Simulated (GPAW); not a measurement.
# Near-edge structure at the O K edge of LiTi3O4 (Cmmm), part 3 of 4

Aim: the near-edge shape at the O K edge of LiTi3O4 (Cmmm), and what the core hole does to it.

GPAW 26.7.0; X-ray absorption from dipole matrix elements to empty bands, plane-wave PAW LDA.

So far. Step 4 (Spectrum without a core hole, O atom 5): Main maxima below 24 eV (height): 0.8 eV (1.36), 2.8 eV (2.05), 10.8 eV (2.03) and 16.5 eV (0.61). 

## Step 6: Spectrum with XCH, O atom 4

The holes are 5.9 Å apart. In GPAW the data set carries the hole's charge, so charge=0 means a charged cell and charge=-1 a neutral one. The excited electron is kept in the cell, where it fills the lowest empty states and screens the hole. After the field has converged, empty bands are computed with the density fixed and the dipole matrix elements are summed.

The input, xas.py:

```python
import numpy as np
from ase import Atoms
from ase.parallel import parprint, paropen
from gpaw import GPAW, PW, FermiDirac, Mixer, MixerDif, setup_paths
from gpaw.test import gen
setup_paths.insert(0, '.')
gen('O', name='fch1s', xcname='LDA', corehole=(1, 0, 1), write_xml=True)
from gpaw.mpi import world
world.barrier()

atoms = Atoms('Ti6O8Li2',
    cell=[[0, 0, 5.927716],
     [3.037941, -4.169799, 2.963858],
     [3.037941, 4.169799, 2.963858]],
    scaled_positions=[[0.75, 0, 0.5],
     [0.25, 0, 0.5],
     [0.75, 0.5, 0],
     [0.25, 0.5, 0],
     [0.25, 0, 0],
     [0.75, 0, 0],
     [0.75, 0.739152, 0.260848],
     [0.25, 0.739152, 0.260848],
     [0.744542, 0.255458, 0.255458],
     [0.244542, 0.255458, 0.255458],
     [0.75, 0.260848, 0.739152],
     [0.25, 0.260848, 0.739152],
     [0.255458, 0.744542, 0.744542],
     [0.755458, 0.744542, 0.744542],
     [0.75, 0.5, 0.5],
     [0.25, 0.5, 0.5]],
    pbc=True)
atoms.calc = calc = GPAW(legacy_gpaw=True, mode=PW(500, force_complex_dtype=True), xc='LDA', setups={6: 'fch1s'},
    kpts={'size': (4, 4, 4), 'gamma': True}, occupations=FermiDirac(0.1),
    charge=-1, mixer=Mixer(0.1, 5, 50), maxiter=150,
    convergence={'density': 0.0001, 'eigenstates': 1e-6}, txt='scf.txt')
energy = atoms.get_potential_energy() + calc.get_reference_energy()
ef = calc.get_fermi_level()
out = dict(energy=energy, fermi=ef, forces=atoms.get_forces().tolist())
parprint(f'all-electron energy {energy:.4f} eV, Fermi level {ef:.4f} eV')
ev = np.array([[calc.get_eigenvalues(k, s) for k in range(len(calc.get_ibz_k_points()))] for s in range(calc.get_number_of_spins())])
out['homo'], out['lumo'], out['counts'] = ev[ev < ef].max(), ev[ev > ef].min(), sorted(set((ev < ef).sum((0, 2)).tolist()))
out['filled'] = (ev[:, 0] < ef).sum(1).tolist()

from ase.units import Ha
from gpaw.xas import dipole_matrix_elements
nb = int(calc.get_number_of_electrons() / 2) + 122
top, nb = nb, nb + 8 + nb // 12
nscf = calc.fixed_density(kpts={'size': (5, 5, 5), 'gamma': True}, nbands=nb,
    convergence={'bands': top, 'eigenstates': 5e-3}, maxiter=60, txt='nscf.txt')
cell = atoms.cell.array
ops = [cell.T @ U.T @ np.linalg.inv(cell.T) for U in nscf.wfs.kd.symmetry.op_scc]
E = np.arange(-6, 34, 0.1)
fwhm = np.interp(E, [4, 25], [0.9, 3.5])
Y, X, zero, highest = 0, 0, 1e9, 1e9
for spin in range(nscf.get_number_of_spins()):
    wfs = nscf.wfs
    mine = wfs.bd.get_slice()  # this rank's bands
    A = dipole_matrix_elements(wfs.setups[6])
    eps = np.zeros((wfs.kd.nibzkpts, nb))
    d = np.zeros((3, A.shape[1], wfs.kd.nibzkpts, nb), complex)
    for kpt in wfs.kpt_u:
        if kpt.s == spin and 6 in kpt.P_ani:
            eps[kpt.k, mine] = kpt.eps_n * Ha
            d[:, :, kpt.k, mine] = (kpt.weight * wfs.nspins / 2) ** 0.5 * np.inner(A, kpt.P_ani[6])
    world.sum(eps)
    world.sum(d)
    T = np.einsum('amkn,bmkn->abkn', d, d.conj()).real
    T = sum(np.einsum('ai,ijkn,bj->abkn', R, T, R) for R in ops) / len(ops)
    empty = eps > ef
    zero, highest = min(zero, eps[empty].min()), min(highest, eps[:, top - 1].min())
    lines = [(eps, T, empty)] if spin == 0 else lines + [(eps, T, empty)]
for eps, T, empty in lines:
    f = np.einsum('aakn->akn', T).reshape(3, -1)
    x = eps.ravel() - zero
    w = np.interp(x, E, fwhm) / 2.35482
    g = np.exp(-0.5 * ((E[:, None] - x) / w) ** 2) / (w * (2 * np.pi) ** 0.5)
    Y = Y + (f * empty.ravel()) @ g.T
    X = X + (f * ~empty.ravel()) @ g.T
out.update(E=E.round(2).tolist(), xas=Y.tolist(), xes=X.tolist(), zero=zero, valid=highest - zero, nk=len(eps), nb=nb)
for i in range(0, len(E), 10):
    parprint(f'{E[i]:7.2f}', *(f'{v:10.3e}' for v in Y[:, i]))
import json
with paropen('out.json', 'w') as f:
    json.dump(out, f)
```

Launch:

```
OMP_NUM_THREADS=1 mpirun -n 4 gpaw python xas.py
```

Numbers of over 12 decimals in the logs are rounded to 6 here.

The program printed:

```text
Input parameters:
  charge: -1
  convergence: {density: 0.0001,
                eigenstates: 1e-06}
  kpts: {gamma: True,
         size: (4, 4, 4)}
  maxiter: 150
  mixer: {backend: pulay,
          beta: 0.1,
          method: separate,
          nmaxold: 5,
          weight: 50}
  mode: {ecut: 500.0,
         force_complex_dtype: True,
         name: pw}
  occupations: {fixmagmom: False,
                name: fermi-dirac,
                width: 0.1}
  setups: {6: fch1s}

Initialize ...

[... PAW data sets ...]

Reference energy: -155115.509769  # eV

Spin-paired calculation

[... convergence settings ...]
Symmetries present (total): 2
  [... symmetry matrices ...]

64 k-points: 4 x 4 x 4 Monkhorst-Pack grid + [1/8,1/8,1/8]
24 k-points in the irreducible part of the Brillouin zone
       k-points in crystal coordinates                weights
   0:     0.00000000    0.00000000    0.00000000          1/64
   1:     0.00000000    0.25000000   -0.25000000          2/64
   2:     0.00000000    0.25000000    0.00000000          4/64
   3:     0.00000000    0.25000000    0.25000000          2/64
   4:     0.00000000    0.50000000    0.00000000          2/64
   5:     0.00000000    0.50000000    0.25000000          4/64
   6:     0.00000000    0.50000000    0.50000000          1/64
   7:     0.25000000   -0.25000000    0.50000000          2/64
   8:     0.25000000    0.00000000    0.25000000          2/64
   9:     0.25000000    0.00000000    0.50000000          4/64
          ...
  23:     0.50000000    0.50000000    0.50000000          2/64

Wave functions: Plane wave expansion
  Cutoff energy: 500.000 eV
  Number of coefficients (min, max): 3795, 3838
  Pulay-stress correction: 0.000000 eV/Ang^3 (de/decut=0.000000)
  Using FFTW library
  Wavefunction extrapolation:
    Improved wavefunction reuse through dual PAW basis

Occupation numbers: Fermi-Dirac:
  width: 0.1000  # eV

Eigensolver
   Davidson(niter=2)

Densities:
  Coarse grid: 32*32*32 grid
  Fine grid: 64*64*64 grid
  Total Charge: 0.000000

Density mixing:
  Method: separate
  Backend: pulay
  Linear mixing parameter: 0.1
  old densities: 5
  Width of damping distribution: 1.1
  Damping of long wavelength oscillations: 50

[... Hamiltonian set-up ...]
Number of atoms: 16
Number of atomic orbitals: 118
Number of bands in calculation: 78
Number of valence electrons: 123
Bands to converge: occupied

... initialized

Initializing position-dependent things.

Density initialized from atomic densities
Creating initial wave functions:
  78 bands from LCAO basis set

                    O
                 O
             Ti Li
               O
            O    O  O
        Ti Ti   Li
             Ti
            O  O

        Ti Ti

Atomic positions and initial magnetic moments

Positions:
   0 Ti     1.518971    2.084900    5.927716    ( 0.0000,  0.0000,  0.0000)
   1 Ti     1.518971    2.084900    2.963858    ( 0.0000,  0.0000,  0.0000)
   2 Ti     1.518971   -2.084900    5.927716    ( 0.0000,  0.0000,  0.0000)
   3 Ti     1.518971   -2.084900    2.963858    ( 0.0000,  0.0000,  0.0000)
   4 Ti     0.000000    0.000000    1.481929    ( 0.0000,  0.0000,  0.0000)
   5 Ti     0.000000    0.000000    4.445787    ( 0.0000,  0.0000,  0.0000)
   6 O      3.037941   -1.994432    7.409645    ( 0.0000,  0.0000,  0.0000)
[...]
13 O      4.523749   -0.000000    8.891574    ( 0.0000,  0.0000,  0.0000)
  14 Li     3.037941    0.000000    7.409645    ( 0.0000,  0.0000,  0.0000)
  15 Li     3.037941    0.000000    4.445787    ( 0.0000,  0.0000,  0.0000)

Unit cell:
           periodic     x           y           z      points  spacing
  1. axis:    yes    0.000000    0.000000    5.927716    32     0.1326
  2. axis:    yes    3.037941   -4.169799    2.963858    32     0.1535
  3. axis:    yes    3.037941    4.169799    2.963858    32     0.1535

  Lengths:   5.927716   5.949854   5.949854
  Angles:   88.986261  60.123006  60.123006

Effective grid spacing dv^(1/3) = 0.1661

iter:   1  -162.524428
iter:   2  -155.671237   -0.55  -1.12
iter:   3  -150.750427   -0.24  -1.25
iter:   4  -150.593848   -0.87  -1.46
iter:   5  -150.789685   -1.37  -1.56
iter:   6  -151.055542   -1.08  -1.56
iter:   7  -150.585964   -1.65  -1.80
iter:   8  -150.477674   -1.64  -2.07
iter:   9  -150.478253   -2.32  -2.32
iter:  10  -150.471019c  -2.59  -2.60
iter:  11  -150.471744c  -3.33  -2.87
iter:  12  -150.470971c  -4.09  -2.95
iter:  13  -150.471506c  -3.95  -3.10
iter:  14  -150.470548c  -3.97  -3.26
iter:  15  -150.470590c  -4.76  -3.57
iter:  16  -150.470572c  -5.25  -3.61
iter:  17  -150.470590c  -5.69  -3.79
iter:  18  -150.470541c  -5.13  -3.92
iter:  19  -150.470546c  -6.03c -4.02c

Converged after 19 iterations.

Dipole moment: (-0.000000, -0.379991, 0.401772) |e|*Ang

Energy contributions relative to reference atoms: (reference = -155115.509769)

Kinetic:       +112.716464
Potential:     -115.326508
External:        +0.000000
XC:            -147.191981
Entropy (-ST):   -0.265848
Local:           -0.535596
SIC:             +0.000000
--------------------------
Free energy:   -150.603470
Extrapolated:  -150.470546

Showing only first 2 kpts
 Kpt  Band  Eigenvalues  Occupancy
  0    59      9.95936    1.99296
  0    60     10.18296    1.93600
  0    61     10.46580    1.28264
  0    62     11.12786    0.00475

  1    59     10.20218    1.92296
  1    60     10.50011    1.11844
  1    61     10.72191    0.24263
[...]
Fermi level: 10.52391

No gap
No difference between direct/indirect transitions

Forces in eV/Ang:
  0 Ti    1.00235   -0.23358    0.95461
  1 Ti    1.00235   -0.23358   -0.95461
  2 Ti   -1.00235   -0.23358   -0.95461
  3 Ti   -1.00235   -0.23358    0.95461
  4 Ti    0.00000    0.09865   -0.00000
  5 Ti    0.00000   -1.04608    0.00000
  6 O     0.00000    1.16303    0.00001
[...]
13 O     0.15531   -0.14434   -0.14556
 14 Li    0.00000    0.60668    0.00000
 15 Li    0.00000    0.02778    0.00000
Scalar-relativistic atomic LDA calculation for O (Oxygen, Z=8)
Core hole in 1s state (1s occupation: 1.0)
300 radial gridpoints.
|------------------------------------------------|
|------------------------------------------------|
[... the atom generator's iteration count ...]

Energy contributions:
-------------------------
Kinetic:      +54.046737
XC:            -5.876031
Potential:   -102.458324
-------------------------
Total:        -54.287618

state      eigenvalue         ekin         rmax
-----------------------------------------------
1s^1.0 :   -21.731873    30.611423        0.127
2s^2.0 :    -1.594915     4.066245        0.801
2p^4.0 :    -1.067100     3.825706        0.682
-----------------------------------------------
(units: Bohr and Hartree)

Generating PAW setup
Kinetic energy of the core from tauc = 30.636371
Cutoffs:
rc(s)=1.300
rc(p)=1.130
rc(d)=1.170
rc(vbar)=1.300
rc(comp)=1.260
rc(nct)=1.300

Kinetic energy of the core states: 30.611423
Charge: 1.0
Core electrons: 1.0
Valence electrons: 6.0
Pseudo-core charge: 0.000198
Shape function alpha=6.299
Pseudo-electron charge 5.280306
state    eigenvalue         norm
--------------------------------
2s(2) :    -1.594915     1.065643
*s    :    -0.594915
2p(4) :    -1.067100     0.787205
*p    :    -0.067100
*d    :     0.000000
--------------------------------

Diagonalizing with gridspacing h=0.050

state   all-electron     PAW
-------------------------------
2s:      -1.594915    -1.596334
2p:      -1.067100    -1.073375
*d:                   -0.060686
*f:                   -0.013559
-------------------------------
all-electron energy -155265.9803 eV, Fermi level 10.5239 eV
[...]
31.00  5.818e-05  5.221e-05  8.322e-05
  32.00  4.202e-05  3.459e-05  5.640e-05
  33.00  3.288e-05  2.583e-05  4.010e-05
```

Wall time 2.4 min (4 MPI ranks of Intel Xeon Platinum 8375C at 2.90GHz (Ice Lake), shared host); peak memory 0.6 GiB.

The O K spectrum, O atom 4, excited-electron core hole (neutral cell) (energy from the lowest empty level; intensity scaled to a mean of 1 over the first 20 eV; polarised curves are means over the symmetry-equivalent atoms):

```
E (eV)  isotropic  ε ∥ x  ε ∥ y  ε ∥ z
  -2.0       0.00   0.00   0.00   0.00
  -1.5       0.00   0.00   0.00   0.00
  -1.0       0.01   0.01   0.02   0.00
  -0.5       0.18   0.13   0.33   0.08
   0.0       0.97   0.78   1.62   0.52
   0.5       1.94   1.79   2.46   1.55
   1.0       2.04   1.99   1.66   2.46
   1.5       1.63   1.77   1.05   2.06
   2.0       1.46   1.72   1.06   1.61
   2.5       1.59   1.94   0.99   1.83
   3.0       1.66   2.31   0.50   2.16
   3.5       1.29   1.92   0.25   1.70
   4.0       0.71   0.87   0.39   0.86
   4.5       0.60   0.55   0.59   0.65
   5.0       0.64   0.66   0.57   0.68
   5.5       0.69   0.79   0.52   0.75
   6.0       0.83   0.99   0.66   0.85
   6.5       0.99   1.17   0.90   0.91
   7.0       1.12   1.21   1.19   0.98
   7.5       1.30   1.21   1.54   1.15
   8.0       1.44   1.25   1.79   1.28
   8.5       1.47   1.27   1.90   1.24
   9.0       1.46   1.27   1.96   1.16
   9.5       1.63   1.43   2.14   1.31
  10.0       1.90   1.67   2.36   1.68
  10.5       1.94   1.66   2.30   1.86
  11.0       1.62   1.35   1.87   1.62
  11.5       1.16   0.99   1.33   1.18
  12.0       0.82   0.72   0.90   0.84
  12.5       0.61   0.54   0.63   0.66
  13.0       0.49   0.42   0.49   0.57
  13.5       0.43   0.34   0.44   0.52
  14.0       0.42   0.30   0.44   0.52
  14.5       0.45   0.32   0.47   0.57
  15.0       0.52   0.39   0.51   0.65
  15.5       0.58   0.50   0.54   0.71
  16.0       0.62   0.61   0.54   0.70
  16.5       0.60   0.67   0.50   0.63
  17.0       0.55   0.68   0.43   0.54
  17.5       0.49   0.63   0.37   0.46
  18.0       0.42   0.55   0.31   0.41
  18.5       0.38   0.48   0.28   0.37
  19.0       0.35   0.43   0.27   0.36
  19.5       0.34   0.40   0.28   0.35
  20.0       0.35   0.40   0.30   0.35
  20.5       0.37   0.40   0.34   0.36
  21.0       0.39   0.42   0.38   0.38
  21.5       0.43   0.44   0.44   0.40
  22.0       0.46   0.48   0.49   0.42
  22.5       0.51   0.52   0.55   0.45
  23.0       0.56   0.59   0.61   0.49
  23.5       0.63   0.69   0.67   0.53
  24.0       0.73   0.82   0.76   0.59
  24.5       0.85   0.99   0.88   0.68
  25.0       1.00   1.18   1.02   0.78
  25.5       1.17   1.39   1.19   0.92
  26.0       1.35   1.59   1.36   1.10
  26.5       1.53   1.75   1.52   1.30
  27.0       1.68   1.85   1.65   1.53
  27.5       1.79   1.88   1.73   1.75
  28.0       1.84   1.84   1.75   1.94
  28.5       1.83   1.73   1.70   2.06
  29.0       1.75   1.59   1.59   2.08
  29.5       1.61   1.42   1.42   1.99
  30.0       1.43   1.24   1.22   1.81
  30.5       1.22   1.08   1.02   1.57
  31.0       1.02   0.92   0.82   1.31
  31.5       0.84   0.78   0.67   1.08
  32.0       0.70   0.66   0.55   0.89
```

Main maxima below 24 eV (height): 0.8 eV (2.12), 2.9 eV (1.67), 10.3 eV (1.97) and 16.1 eV (0.62). 

The total-energy difference is 536.16 eV. One term is added: -8.83 eV, since the hole is spin-paired here and a spin-polarised one costs that much less in the free atom (computed apart). The photon energy is then 527.33 eV. The functional leaves an error in such absolute values: in the free atom LDA prices this hole 4.1 eV below PBE (computed apart), and PBE is itself good to a few eV.

## Step 7: Spectrum with XCH, O atom 5

The holes are 5.9 Å apart. The excited electron is kept in the cell, where it fills the lowest empty states and screens the hole. After the field has converged, empty bands are computed with the density fixed and the dipole matrix elements are summed.

Changes to xas.py since step 6:

```diff
@@ -31,3 +31,3 @@
     pbc=True)
-atoms.calc = calc = GPAW(legacy_gpaw=True, mode=PW(500, force_complex_dtype=True), xc='LDA', setups={6: 'fch1s'},
+atoms.calc = calc = GPAW(legacy_gpaw=True, mode=PW(500, force_complex_dtype=True), xc='LDA', setups={8: 'fch1s'},
     kpts={'size': (4, 4, 4), 'gamma': True}, occupations=FermiDirac(0.1),
@@ -57,3 +57,3 @@
     mine = wfs.bd.get_slice()  # this rank's bands
-    A = dipole_matrix_elements(wfs.setups[6])
+    A = dipole_matrix_elements(wfs.setups[8])
     eps = np.zeros((wfs.kd.nibzkpts, nb))
@@ -61,5 +61,5 @@
     for kpt in wfs.kpt_u:
-        if kpt.s == spin and 6 in kpt.P_ani:
+        if kpt.s == spin and 8 in kpt.P_ani:
             eps[kpt.k, mine] = kpt.eps_n * Ha
-            d[:, :, kpt.k, mine] = (kpt.weight * wfs.nspins / 2) ** 0.5 * np.inner(A, kpt.P_ani[6])
+            d[:, :, kpt.k, mine] = (kpt.weight * wfs.nspins / 2) ** 0.5 * np.inner(A, kpt.P_ani[8])
     world.sum(eps)
```

The program printed:

```text
Input parameters:
  charge: -1
  convergence: {density: 0.0001,
                eigenstates: 1e-06}
  kpts: {gamma: True,
         size: (4, 4, 4)}
  maxiter: 150
  mixer: {backend: pulay,
          beta: 0.1,
          method: separate,
          nmaxold: 5,
          weight: 50}
  mode: {ecut: 500.0,
         force_complex_dtype: True,
         name: pw}
  occupations: {fixmagmom: False,
[...]
*p    :    -0.067100
*d    :     0.000000
--------------------------------

Diagonalizing with gridspacing h=0.050

state   all-electron     PAW
-------------------------------
2s:      -1.594915    -1.596334
2p:      -1.067100    -1.073375
*d:                   -0.060686
*f:                   -0.013559
-------------------------------
all-electron energy -155266.4850 eV, Fermi level 10.5426 eV
[...]
32.00  3.388e-05  5.939e-05  3.896e-05
  33.00  2.436e-05  4.445e-05  2.607e-05
[key lines of the parts left out:]
Converged after 19 iterations.
Dipole moment: (-0.341536, -0.000000, 0.003448) |e|*Ang
Free energy:   -151.111760
Fermi level: 10.54259
```

It took 1.8 min on 4 MPI ranks; peak memory 0.52 GiB.

The O K spectrum, O atom 5, excited-electron core hole (neutral cell) (energy from the lowest empty level; intensity scaled to a mean of 1 over the first 20 eV; polarised curves are means over the symmetry-equivalent atoms):

```
E (eV)  isotropic  ε ∥ x  ε ∥ y  ε ∥ z
  -2.0       0.00   0.00   0.00   0.00
  -1.0       0.01   0.02   0.00   0.01
   0.0       0.92   1.34   0.26   1.15
   1.0       1.39   1.31   1.14   1.73
   2.0       1.61   1.30   2.01   1.53
   3.0       1.34   0.86   2.33   0.83
   4.0       0.65   0.26   1.29   0.41
   5.0       0.80   0.77   0.80   0.82
   6.0       1.24   1.21   1.48   1.03
   7.0       1.56   2.04   1.05   1.59
   8.0       1.82   2.26   1.22   1.96
   9.0       1.62   1.58   1.47   1.80
  10.0       1.67   1.51   1.76   1.74
  11.0       1.28   1.16   1.22   1.45
  12.0       0.71   0.72   0.68   0.75
  13.0       0.42   0.49   0.43   0.34
  14.0       0.37   0.39   0.40   0.30
  15.0       0.51   0.45   0.56   0.51
  16.0       0.62   0.55   0.64   0.67
  17.0       0.58   0.54   0.60   0.61
  18.0       0.49   0.45   0.57   0.45
  19.0       0.41   0.36   0.54   0.33
  20.0       0.38   0.34   0.49   0.31
  21.0       0.41   0.41   0.45   0.38
  22.0       0.51   0.57   0.45   0.51
  23.0       0.64   0.77   0.53   0.63
  24.0       0.79   0.93   0.68   0.75
  25.0       0.96   1.08   0.89   0.92
  26.0       1.18   1.25   1.12   1.18
  27.0       1.43   1.43   1.35   1.50
  28.0       1.62   1.55   1.58   1.73
  29.0       1.63   1.47   1.70   1.72
  30.0       1.40   1.20   1.59   1.42
  31.0       1.03   0.83   1.28   0.98
  32.0       0.70   0.54   0.94   0.62
```

Main maxima below 24 eV (height): 2.4 eV (1.69), 7.9 eV (1.82), 9.9 eV (1.67) and 16.2 eV (0.62). 

The total-energy difference is 535.65 eV. With the free-atom term of -8.83 eV for this edge, the photon energy is 526.82 eV.

(Part 3 of 4 ends here.)

[Banner, clock and machine lines of the logs are left out without a mark of their own.]

[Logs are printed without paths, hosts, clocks, repeated set-up lines and the standing remarks that a program may print on its own settings, such as how far it seeks lower states.]

[Hosts, paths, dates, database ids (printed as entryN), source tags and the programs' standing remarks are cut or masked in the printed files.]

[Lists of maxima count a maximum above −3 eV only where it reaches 4 % of the highest in the window and stands out from its surroundings by 2 % of it (1.5 % where it reaches 55 %); shoulders and weaker maxima are passed over, and of the rest the first, up to two pre-edge ones and the few strongest are named.]
